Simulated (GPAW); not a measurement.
# A 7-layer slab of Ca(111): simulated STM images

Aim: Tersoff-Hamann images of a 7-layer slab of Ca(111) at several biases.

Main program and level: GPAW 26.7.0; GPAW, PAW setups; slab in vacuum, relaxation, in the first sound run; inputs show where later runs differ.

Most raw output is cut from this account.

### 1. Set-up

The cell holds 7 atoms: 7 Ca. Cell: a = 3.946 Å, b = 3.946 Å, c = 33.330 Å, α = 90.0°, β = 90.0°, γ = 60.0°. Vacuum lies along c.

As a file:

```cif
data_structure
_symmetry_space_group_name_H-M 'P 1'
_symmetry_Int_Tables_number 1
_cell_length_a 3.9457
_cell_length_b 3.9457
_cell_length_c 33.3297
_cell_angle_alpha 90.000
_cell_angle_beta 90.000
_cell_angle_gamma 60.000
_cell_volume 449.37
loop_
_atom_site_label
_atom_site_type_symbol
_atom_site_fract_x
_atom_site_fract_y
_atom_site_fract_z
_atom_site_occupancy
Ca1 Ca 0.00000 0.00000 0.21002 1
Ca2 Ca 0.33333 0.33333 0.30668 1
Ca3 Ca 0.66667 0.66667 0.40334 1
Ca4 Ca 0.00000 0.00000 0.50000 1
Ca5 Ca 0.33333 0.33333 0.59666 1
Ca6 Ca 0.66667 0.66667 0.69332 1
Ca7 Ca 0.00000 0.00000 0.78998 1
```

### 2. Relaxing the atoms

Forces are removed first; all later runs use this geometry. The lowest 3 atoms are held at bulk positions and keep their forces.

Contents of run.py:

```python
import json
import numpy as np
from ase import Atoms
from ase.constraints import FixAtoms
from ase.optimize import BFGS
from gpaw import GPAW, PW

slab = Atoms(
    ['Ca', 'Ca', 'Ca', 'Ca', 'Ca', 'Ca', 'Ca'],
    positions=[
        [0.00000, 0.00000, 7.00000],
        [1.97283, 1.13901, 10.22161],
        [3.94566, 2.27803, 13.44323],
        [0.00000, 0.00000, 16.66484],
        [1.97283, 1.13901, 19.88646],
        [3.94566, 2.27803, 23.10807],
        [0.00000, 0.00000, 26.32969]],
    cell=[[3.94566, 0.0, 0.0], [1.97283, 3.41704, 0.0], [0.0, 0.0, 33.32969]],
    pbc=[True, True, False])

slab.calc = GPAW(mode=PW(400), xc='PBE', kpts={'size': (9, 9, 1), 'gamma': True},
                 occupations={'name': 'fermi-dirac', 'width': 0.1}, nbands='160%',
                 convergence={'density': 1e-05}, maxiter=200,
                 poissonsolver={'dipolelayer': 'xy'},
                 symmetry={'tolerance': 1e-3, 'extra_ids': [1, 1, 1, 0, 0, 0, 0]}, txt='slab.txt')
result = {}
slab.set_constraint(FixAtoms([0, 1, 2]))
path = []
opt = BFGS(slab, maxstep=0.2)
opt.attach(lambda: path.append((slab.get_potential_energy(), slab.positions.tolist(), slab.get_forces().tolist())))
result['relaxed'] = bool(opt.run(fmax=0.03, steps=40))
result['path'] = path
energy = slab.get_potential_energy()
fermi = slab.calc.get_fermi_level()
v = slab.calc.get_electrostatic_potential().mean((0, 1)) - fermi
n = slab.calc.get_pseudo_density().mean((0, 1))
L = slab.cell[2, 2]
z = np.arange(len(v)) * L / len(v)
low, high = slab.positions[:, 2].min(), slab.positions[:, 2].max()
below, above = np.interp([low - 4.8, high + 4.8], z, v)
slopes = [np.interp(x, z, np.gradient(v, z)) for x in (low - 4.8, high + 4.8)]
eps = np.array([[slab.calc.get_eigenvalues(k, s) for k in range(len(slab.calc.get_ibz_k_points()))]
                for s in range(slab.calc.get_number_of_spins())]) - fermi
top, bottom = eps[eps < 0].max(), eps[eps > 0].min()
dipole = slab.get_dipole_moment()[2]
print(f'energy {energy:.4f} eV, Fermi level {fermi:.4f} eV, dipole {dipole:.5f} e A')
print(f'potential 4.8 A off the faces, from the Fermi level: lower {below:.4f} eV, upper {above:.4f} eV')
print(f'slope of the potential there: lower {slopes[0]:.5f}, upper {slopes[1]:.5f} eV/A')
print(f'nearest levels on the mesh: {top:.4f} and {bottom:.4f} eV')
print('magnetic moment', round(slab.get_magnetic_moment(), 3))
result.update(energy=energy, fermi=fermi, dipole=dipole, below=below, above=above, slopes=slopes, edges=[top, bottom],
              z=z.tolist(), v=v.tolist(), n=n.tolist(), positions=slab.positions.tolist(),
              forces=slab.get_forces(apply_constraint=False).tolist(), moments=slab.get_magnetic_moments().tolist())
json.dump(result, open('result.json', 'w'))
```

Run with:

```
> OMP_NUM_THREADS=1 OPENBLAS_NUM_THREADS=1 python run.py
```

Elapsed: 21 min, on 1 thread of Intel Xeon Platinum 8375C at 2.90GHz (Ice Lake), shared host; peak memory 0.35 GiB.

Relaxation path:

```
step  energy less that of the first step (eV)  largest force (eV/Å)
   1                                   0.0000                0.0932
   2                                  -0.0002                0.0910
   3                                  -0.0035                0.0300
   4                                  -0.0035                0.0361
   5                                  -0.0036                0.0410
   6                                  -0.0039                0.0476
   7                                  -0.0043                0.0456
   8                                  -0.0048                0.0298
```

The atoms that moved most (Å):

```
atom     dx     dy      dz  length
 Ca7  0.000  0.000  -0.095   0.095
 Ca5  0.000  0.000   0.024   0.024
 Ca6  0.000  0.000   0.017   0.017
```

The relaxed structure:

```xyz
7
Lattice="3.9457 0.0000 0.0000 1.9728 3.4170 0.0000 0.0000 0.0000 33.3297" Properties=species:S:1:pos:R:3
Ca    0.0000    0.0000    7.0000
Ca    1.9728    1.1390   10.2216
Ca    3.9457    2.2780   13.4432
Ca    0.0000    0.0000   16.6685
Ca    1.9728    1.1390   19.9101
Ca    3.9457    2.2780   23.1250
Ca    0.0000    0.0000   26.2349
```

This step gave:

- dipole along the normal: 0.002652 e·Å
- levels nearest the Fermi level on the mesh: -0.008984, 0.01967 eV from the Fermi level
- upper work function: 2.966 eV
- lower work function: 3.000 eV

Table of electrostatic potential energy of an electron (without an applied field's), less the Fermi level, planar mean by z:

```
z (Å)  electrostatic potential energy of an electron (without an applied field's), less the Fermi level, planar mean (eV)
    0                                                                                                                2.99
    1                                                                                                                3.00
    2                                                                                                                3.00
    3                                                                                                                2.99
    4                                                                                                                2.89
    5                                                                                                                2.29
    6                                                                                                              -0.760
    7                                                                                                               -11.9
    8                                                                                                             -0.0970
    9                                                                                                               0.979
   10                                                                                                               -10.1
   11                                                                                                               -1.84
   12                                                                                                                1.57
   13                                                                                                               -6.37
   14                                                                                                               -4.56
   15                                                                                                                1.72
   16                                                                                                               -3.05
   17                                                                                                               -8.30
   18                                                                                                                1.37
   19                                                                                                              -0.743
   20                                                                                                               -11.5
   21                                                                                                               0.405
   22                                                                                                               0.577
   23                                                                                                               -11.1
   24                                                                                                               -1.01
   25                                                                                                               0.963
   26                                                                                                               -9.84
   27                                                                                                               -2.54
   28                                                                                                                1.89
   29                                                                                                                2.79
   30                                                                                                                2.94
   31                                                                                                                2.97
   32                                                                                                                2.97
   33                                                                                                                2.97
```

The pseudo valence density, planar mean oscillates, so the rows of the table below give means over windows of 3.12 Å about each position, cut where the curve ends. Its maxima inside the range that stand out by 2 % of the span (Å: e/Å³): 7.1: 0.683, 10.2: 0.699, 13.5: 0.671, 16.7: 0.699, 20.0: 0.676, 23.1: 0.700, 26.2: 0.704. Its minima: 8.5: 0.0507, 11.9: 0.0508, 15.0: 0.0510, 18.3: 0.0504, 21.5: 0.0509, 24.6: 0.0543.

Table of pseudo valence density, planar mean by z; means over each step:

```
z (Å)  pseudo valence density, planar mean (e/Å³)
 1.56                                      7.2e-5
 4.68                                      0.0179
 7.80                                       0.235
10.92                                       0.235
14.04                                       0.235
17.16                                       0.235
20.28                                       0.236
23.40                                       0.237
26.52                                       0.230
29.64                                     0.00290
32.76                                      1.4e-5
```

The relaxation lowered the energy of the cell by 0.00477 eV (energies extrapolated to zero smearing; the optimiser's log prints free energies). The largest force left on a free atom is 0.030 eV/Å.

(Continued in part 2 of 2.)

[Logs are printed without paths, hosts, clocks, repeated set-up lines and the standing remarks that a program may print on its own settings, such as how far it seeks lower states.]

[Hosts, paths, dates, database ids (printed as entryN), source tags and the programs' standing remarks are cut or masked in the printed files.]
